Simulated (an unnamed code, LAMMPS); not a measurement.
# Liquid tetrahydrofuran at 320 K (91 atoms): a short ab initio trajectory, part 2 of 3

Wanted: a short trajectory of liquid tetrahydrofuran at 320 K (91 atoms) with its pair distributions.

unnamed code; Kohn-Sham DFT, revPBE+D3(BJ), PAW (set soft_2), plane waves.

The cell: 28 C, 7 O and 56 H. The network of contacts between molecules at the start is that of the classical potential that made the cell. The density was typed from a rule of thumb and may lie off the real one at this temperature. Only the Γ point is sampled, in a cell whose shortest periodic width is 10 Å.

So far. Step 3 (Single point at the start): The r.m.s. force component of 0.86 eV/Å sets the starting point.

### 4. Dynamics at 320 K

A Nosé–Hoover thermostat steers the temperature while disturbing the dynamics little. The time step is 0.5 fs, short enough for the stretching of bonds to hydrogen.

Input file input.yaml:

```yaml
crystal:
  lattice:
    - [9.80193, 0.0, 0.0]
    - [0.0, 9.80193, 0.0]
    - [0.0, 0.0, 9.80193]
  atoms:
    [... the 91 atom lines of step 3 ...]
kpoints:
  mp_grid: { grid: [1, 1, 1] }
hamiltonian:
  xc: revpbe
  dispersion: d3bj
scf:
  occupations: { method: fixed }
output:
  forces: true
md:
  timestep: 0.5
  n_steps: 800
  ensemble: nvt_nose_hoover
  temperature: 320
  initial_velocities: maxwell_boltzmann
  seed: 2541
```

Run with:

```console
$ dft run input.yaml --threads 4 --pin off --max-ram 8192MiB --backend cpu --events-out ev --progress --plain --runs-dir out
```

Numbers of over 12 decimals in the logs are rounded to 6 here.

What it wrote:

```text
Warning: md: disabling space-group detection — thermal motion breaks the input geometry's symmetry, so no spatial operation reduces the k-mesh or symmetrises the density; time reversal is kept, so that k and −k are solved as one point where they differ and the mesh holds both, and exact exchange and, on two spinor components, a DFT+U term hold to it where the run has them: [...]
[...]
Crystal: 91 atoms, lattice volume = 941.748 Å³
Basis set: ecut = 420 eV, 18349 PW (Γ), exchange–correlation on 144×144×144 points (8 copies of the dense FFT grid, shifted against one another)
Bands: 196, of which v1, the nominal top of the filled ones, is band 105 counted from 1 (104 counted from 0)
Symmetry: 1 space group operations
k-points: 1
[...]
SCF iter   1: F=—  HF=-11937.681234 eV  |F-HF|=—  |Δ(HF+E_count)|=         —  Δρ=7.69e-3  dr2=6.90e-1  ethr=1.77e-3  ⟨swp⟩=5.0  Hψ=632  notcnv=0  defer=88
[...]
SCF iter   9: F=-11937.577335 eV  HF=-11937.577335 eV  |F-HF|=3.11e-7  |Δ(HF+E_count)|=   2.58e-6  Δρ=2.09e-6  dr2=5.18e-8  ethr=4.33e-11  ⟨swp⟩=5.0  Hψ=500  notcnv=0
SCF 1 converged in 9 iterations: F = -11937.577335 eV  dr2 = 5.18e-8
[...]
md step     0: t =     0.00 fs  T =   320.0 K  F+E_penalty+E_count = -11937.57733509 eV  E_kin = 3.722688 eV  conserved = -11933.85464712 eV  (9 SCF iters)
[... from here on, the SCF cycles and remarks between the steps are left out ...]
md step     1: t =     0.50 fs  T =   325.9 K  F+E_penalty+E_count = -11937.64588175 eV  E_kin = 3.790808 eV  conserved = -11933.85507349 eV  (8 SCF iters)
md step     2: t =     1.00 fs  T =   332.5 K  F+E_penalty+E_count = -11937.72357264 eV  E_kin = 3.867746 eV  conserved = -11933.85582265 eV  (8 SCF iters)
md step     3: t =     1.50 fs  T =   338.8 K  F+E_penalty+E_count = -11937.79776525 eV  E_kin = 3.941227 eV  conserved = -11933.85652240 eV  (8 SCF iters)
md step     4: t =     2.00 fs  T =   343.7 K  F+E_penalty+E_count = -11937.85579843 eV  E_kin = 3.998817 eV  conserved = -11933.85694154 eV  (8 SCF iters)
md step     5: t =     2.50 fs  T =   346.6 K  F+E_penalty+E_count = -11937.88891251 eV  E_kin = 4.031863 eV  conserved = -11933.85697131 eV  (5 SCF iters)
md step     6: t =     3.00 fs  T =   347.1 K  F+E_penalty+E_count = -11937.89430075 eV  E_kin = 4.037604 eV  conserved = -11933.85656381 eV  (4 SCF iters)
md step     7: t =     3.50 fs  T =   345.6 K  F+E_penalty+E_count = -11937.87594557 eV  E_kin = 4.019941 eV  conserved = -11933.85579903 eV  (3 SCF iters)
md step     8: t =     4.00 fs  T =   342.8 K  F+E_penalty+E_count = -11937.84337645 eV  E_kin = 3.988155 eV  conserved = -11933.85492906 eV  (3 SCF iters)
md step     9: t =     4.50 fs  T =   339.8 K  F+E_penalty+E_count = -11937.80795627 eV  E_kin = 3.953295 eV  conserved = -11933.85426816 eV  (4 SCF iters)
md step    10: t =     5.00 fs  T =   337.3 K  F+E_penalty+E_count = -11937.77830031 eV  E_kin = 3.923774 eV  conserved = -11933.85402061 eV  (7 SCF iters)
md step    11: t =     5.50 fs  T =   335.5 K  F+E_penalty+E_count = -11937.75731538 eV  E_kin = 3.902522 eV  conserved = -11933.85416574 eV  (4 SCF iters)
md step    12: t =     6.00 fs  T =   334.2 K  F+E_penalty+E_count = -11937.74256140 eV  E_kin = 3.887336 eV  conserved = -11933.85446645 eV  (4 SCF iters)
md step    13: t =     6.50 fs  T =   333.0 K  F+E_penalty+E_count = -11937.72977299 eV  E_kin = 3.874254 eV  conserved = -11933.85462081 eV  (4 SCF iters)
md step    14: t =     7.00 fs  T =   332.0 K  F+E_penalty+E_count = -11937.71724775 eV  E_kin = 3.861713 eV  conserved = -11933.85448999 eV  (4 SCF iters)
md step    15: t =     7.50 fs  T =   331.1 K  F+E_penalty+E_count = -11937.70777020 eV  E_kin = 3.852333 eV  conserved = -11933.85423804 eV  (4 SCF iters)
md step    16: t =     8.00 fs  T =   331.0 K  F+E_penalty+E_count = -11937.70622067 eV  E_kin = 3.850648 eV  conserved = -11933.85421353 eV  (4 SCF iters)
md step    17: t =     8.50 fs  T =   331.7 K  F+E_penalty+E_count = -11937.71445097 eV  E_kin = 3.858249 eV  conserved = -11933.85467617 eV  (4 SCF iters)
md step    18: t =     9.00 fs  T =   332.7 K  F+E_penalty+E_count = -11937.72742873 eV  E_kin = 3.870161 eV  conserved = -11933.85556711 eV  (4 SCF iters)
md step    19: t =     9.50 fs  T =   333.2 K  F+E_penalty+E_count = -11937.73416316 eV  E_kin = 3.875827 eV  conserved = -11933.85645273 eV  (4 SCF iters)
md step    20: t =    10.00 fs  T =   332.3 K  F+E_penalty+E_count = -11937.72404530 eV  E_kin = 3.865212 eV  conserved = -11933.85675947 eV  (8 SCF iters)
md step    21: t =    10.50 fs  T =   329.8 K  F+E_penalty+E_count = -11937.69485014 eV  E_kin = 3.836313 eV  conserved = -11933.85626573 eV  (4 SCF iters)
md step    22: t =    11.00 fs  T =   326.4 K  F+E_penalty+E_count = -11937.65545485 eV  E_kin = 3.797597 eV  conserved = -11933.85538526 eV  (4 SCF iters)
md step    23: t =    11.50 fs  T =   323.4 K  F+E_penalty+E_count = -11937.61970326 eV  E_kin = 3.762237 eV  conserved = -11933.85479109 eV  (4 SCF iters)
[...]
md step   793: t =   396.50 fs  T =   263.6 K  F+E_penalty+E_count = -11937.74671922 eV  E_kin = 3.066616 eV  conserved = -11933.85583125 eV  (4 SCF iters)
md step   794: t =   397.00 fs  T =   271.1 K  F+E_penalty+E_count = -11937.83553149 eV  E_kin = 3.154175 eV  conserved = -11933.85719271 eV  (4 SCF iters)
md step   795: t =   397.50 fs  T =   278.4 K  F+E_penalty+E_count = -11937.92137989 eV  E_kin = 3.239092 eV  conserved = -11933.85825997 eV  (4 SCF iters)
md step   796: t =   398.00 fs  T =   284.3 K  F+E_penalty+E_count = -11937.98945908 eV  E_kin = 3.306942 eV  conserved = -11933.85865054 eV  (4 SCF iters)
md step   797: t =   398.50 fs  T =   288.3 K  F+E_penalty+E_count = -11938.03557981 eV  E_kin = 3.353663 eV  conserved = -11933.85823357 eV  (4 SCF iters)
md step   798: t =   399.00 fs  T =   291.1 K  F+E_penalty+E_count = -11938.06779882 eV  E_kin = 3.387051 eV  conserved = -11933.85726649 eV  (4 SCF iters)
md step   799: t =   399.50 fs  T =   294.2 K  F+E_penalty+E_count = -11938.10216610 eV  E_kin = 3.422561 eV  conserved = -11933.85634389 eV  (4 SCF iters)
md step   800: t =   400.00 fs  T =   298.7 K  F+E_penalty+E_count = -11938.15359150 eV  E_kin = 3.474514 eV  conserved = -11933.85605422 eV  (8 SCF iters)
SCF converged after 8 iterations
Free energy (F): -11938.153591 eV
[...]
Internal energy: -11938.153591 eV  (E = F + TS)
E sigma→0 (E₀):  -11938.153591 eV
Fermi energy:    -0.989008 eV
[...]
--- Forces (eV/Å), atoms counted from 1 ---
  atom   1  C     -0.17342725    -0.37707155    -0.21846773
  atom   2  C     -1.33516915     0.67511639    -0.74249916
  atom   3  C      0.68177895     0.54720253    -1.22181428
  atom   4  O     -0.00864331    -0.76668303     0.15705888
  atom   5  C     -0.13369774     1.38753407    -1.05849647
  atom   6  H     -0.20928684     0.50808187    -0.42865429
  atom   7  H     -0.04837083    -1.38051383     0.47310003
  atom   8  H      0.41890450     0.03186942    -0.51129758
  atom   9  H      0.16899400     0.00633714     0.81643806
  atom  10  H      0.03873120     0.04676601     0.43790019
  atom  11  H     -0.10750686    -0.42800577     0.70159016
  atom  12  H      0.09148217     0.28134579     0.53805120
  atom  13  H      0.74459624    -0.51408907     1.08472589
  atom  14  C      0.05279898     1.57943301     1.11356789
[...]
atom  90  H     -0.27262374    -0.47250362     0.60426821
  atom  91  H     -1.14413922    -0.15915367    -0.33908970
  max |Σ_I F_I| component: 1.52e-4 eV/Å
--- MD trajectory: 800 steps, t = 0.0 → 400.0 fs ---
  final state: T = 298.7 K   F+E_penalty+E_count = -11938.15359150 eV   E_kin = 3.474514 eV
  conserved energy: peak-to-peak 1.007e-2 eV (1.106e-4 eV/atom) over 400.0 fs
```

Wall time 33 min (4 threads of Arm Neoverse V1, shared host); peak memory 0.87 GiB.

The program notes that it switched symmetry off.

Rows from the run:

```
time (fs)  T (K)  potential (meV/atom)  conserved (meV/atom)
      0.0    320                   0.0                  0.00
     26.5    347                  -3.6                 -0.02
     53.5    291                   3.7                  0.00
     80.0    334                  -1.8                 -0.01
    106.5    334                  -1.7                 -0.01
    133.5    297                   3.0                  0.02
    160.0    337                  -2.2                  0.01
    186.5    351                  -4.5                 -0.03
    213.5    303                   0.6                  0.00
    240.0    299                  -0.2                  0.04
    266.5    312                  -3.5                 -0.01
    293.5    287                  -1.9                 -0.01
    320.0    325                  -8.1                 -0.05
    346.5    311                  -7.2                 -0.07
    373.5    275                  -3.2                  0.00
    400.0    299                  -6.3                 -0.02
```

Mean square displacement from the first frame to the last: C 1.2 Å², O 0.87 Å², H 2.8 Å².

The mean square displacement by time lag:

```csv
time lag (fs),C (Å²),H (Å²),O (Å²)
0.5,1.8e-5,2.0e-4,1.1e-5
8.5,0.00402,0.0300,0.00257
17.0,0.0107,0.0557,0.00768
25.0,0.0154,0.0570,0.0125
33.5,0.0221,0.0832,0.0187
42.0,0.0330,0.114,0.0275
50.0,0.0462,0.144,0.0378
58.5,0.0616,0.188,0.0502
67.0,0.0776,0.231,0.0636
75.0,0.0951,0.275,0.0775
83.5,0.118,0.331,0.0937
91.5,0.140,0.387,0.109
100.0,0.163,0.444,0.125
108.5,0.187,0.494,0.143
116.5,0.213,0.553,0.160
125.0,0.243,0.628,0.180
133.5,0.274,0.695,0.199
141.5,0.303,0.762,0.217
150.0,0.335,0.836,0.236
158.0,0.367,0.902,0.254
166.5,0.402,0.978,0.274
175.0,0.436,1.05,0.295
183.0,0.469,1.13,0.314
191.5,0.506,1.21,0.334
200.0,0.544,1.29,0.353
```

The drift taken off is the plain mean over atoms, not the centre of mass, so with hydrogen in the cell the heavy atoms' values at short lags are too large.

Over the second half of 400 fs the temperature averages 303 K with swings of 21 K r.m.s. The conserved energy stays within 0.11 meV/atom, peak to peak. From first frame to last H has the largest mean square displacement, 2.8 Å² at the end; the farthest move is 2.94 Å. The run spans 0.40 ps, too short for its means to be equilibrium values.

### 5. Structure statistics late in the run

The g(r) is a mean over the second half; what follows it is taken at the last frame.

Bonds before and after, by the cutoffs listed below:

| pair | bonds before | bonds after | mean before (Å) | mean after (Å) | spread before (Å) | spread after (Å) |
| --- | --- | --- | --- | --- | --- | --- |
| H-C | 56 | 56 | 1.092 | 1.094 | 0.031 | 0.031 |
| C-C | 21 | 21 | 1.504 | 1.538 | 0.015 | 0.038 |
| C-O | 14 | 14 | 1.422 | 1.461 | 0.026 | 0.028 |

Density 0.89 g/cm³, 10.35 Å³ an atom.

Mean of 14 frames. g(r), total and by pair (bins of 0.2 Å):

```
r (Å)  total   H-H   H-C   H-O   C-C    C-O   O-O
 1.00   2.20  0.00  5.80  0.00  0.00   0.00  0.00
 1.20   1.99  0.00  5.25  0.00  0.00   0.00  0.00
 1.40   0.68  0.00  0.00  0.00  1.25  11.71  0.00
 1.60   0.79  0.17  0.00  0.00  7.17   1.00  0.00
 1.80   0.72  1.90  0.00  0.02  0.00   0.00  0.00
 2.00   0.59  0.24  0.34  3.92  0.00   0.00  0.00
 2.20   1.84  0.66  3.50  2.33  0.40   0.18  0.00
 2.40   1.23  1.56  0.32  0.19  3.00   4.49  0.00
 2.60   0.59  1.12  0.20  0.76  0.14   0.02  0.00
 2.80   0.85  1.19  0.73  1.33  0.00   0.00  0.00
 3.00   1.01  1.31  1.01  1.44  0.00   0.00  0.00
 3.20   0.93  0.85  1.22  1.36  0.00   0.36  0.00
 3.40   0.89  0.78  1.19  1.17  0.08   0.62  0.00
 3.60   0.77  0.81  0.80  0.65  0.45   1.10  0.00
 3.80   0.90  1.09  0.81  0.80  0.70   0.87  0.00
 4.00   0.94  1.13  0.84  0.65  0.95   0.83  0.54
 4.20   0.94  0.99  0.94  0.83  0.96   0.73  0.50
 4.40   0.95  0.92  0.98  1.00  1.05   0.70  0.55
 4.60   0.99  0.92  1.04  1.15  0.98   0.84  1.48
 4.80   1.04  1.01  1.01  0.94  1.13   1.31  1.86
```

Bonds by pair of elements; cutoffs follow the first minimum of g(r), held within bounds set by covalent radii, and pairs that aren't listed don't count as bonded:

| pair A-B | cutoff (Å) | bonds | mean length (Å) | spread (Å) | shortest (Å) | B about A | A about B |
| --- | --- | --- | --- | --- | --- | --- | --- |
| H-C | 1.34 | 56 | 1.09 | 0.031 | 1.02 | 1 | 2 |
| C-C | 1.85 | 21 | 1.54 | 0.038 | 1.46 | 1.5 | 1.5 |
| C-O | 1.73 | 14 | 1.46 | 0.028 | 1.42 | 0.5 | 2 |

How many atoms have how many bonded neighbours:

```csv
element,mean,1,2,4
C,4,0,0,28
H,1,56,0,0
O,2,0,7,0
```

Bond angles, per cent of each kind in bins of 5°:

| angle (°) | C-C-H | H-C-H | H-C-O | C-C-O | C-C-C |
| --- | --- | --- | --- | --- | --- |
| 95–100 | 0.0 | 3.6 | 0.0 | 0.0 | 14.3 |
| 100–105 | 7.1 | 21.4 | 14.3 | 21.4 | 71.4 |
| 105–110 | 25.0 | 42.9 | 50.0 | 71.4 | 14.3 |
| 110–115 | 44.0 | 28.6 | 32.1 | 7.1 | 0.0 |
| 115–120 | 16.7 | 3.6 | 3.6 | 0.0 | 0.0 |
| 120–125 | 7.1 | 0.0 | 0.0 | 0.0 | 0.0 |

Bond angles (no mean is given where the spread exceeds 20°):

```csv
angle,count,mean (°),spread (°)
C-C-H,84,112,4.6
H-C-H,28,107,3.9
H-C-O,28,109,3.3
C-C-O,14,106,1.9
C-C-C,14,103,2.6
```

Rings of the network by King's shortest-path rule, up to 12 atoms, one path for each pair of neighbours; H, halogens, alkali and alkaline-earth atoms are left out, and the last column divides by all other atoms, bonded or not:

```
ring size (atoms)  rings  per network atom
                5      7               0.2
```

By these cutoffs all C atoms have 4, all H atoms have 1 and all O atoms have 2 bonded neighbours. The C-C-H angle averages 112° with a spread of 5°. All rings counted have 5 atoms.

[end of part 2 of 3]

[Logs are printed without paths, hosts, clocks, repeated set-up lines and the standing remarks that a program may print on its own settings, such as how far it seeks lower states.]

[Hosts, paths, dates, database ids (printed as entryN), source tags and the programs' standing remarks are cut or masked in the printed files.]
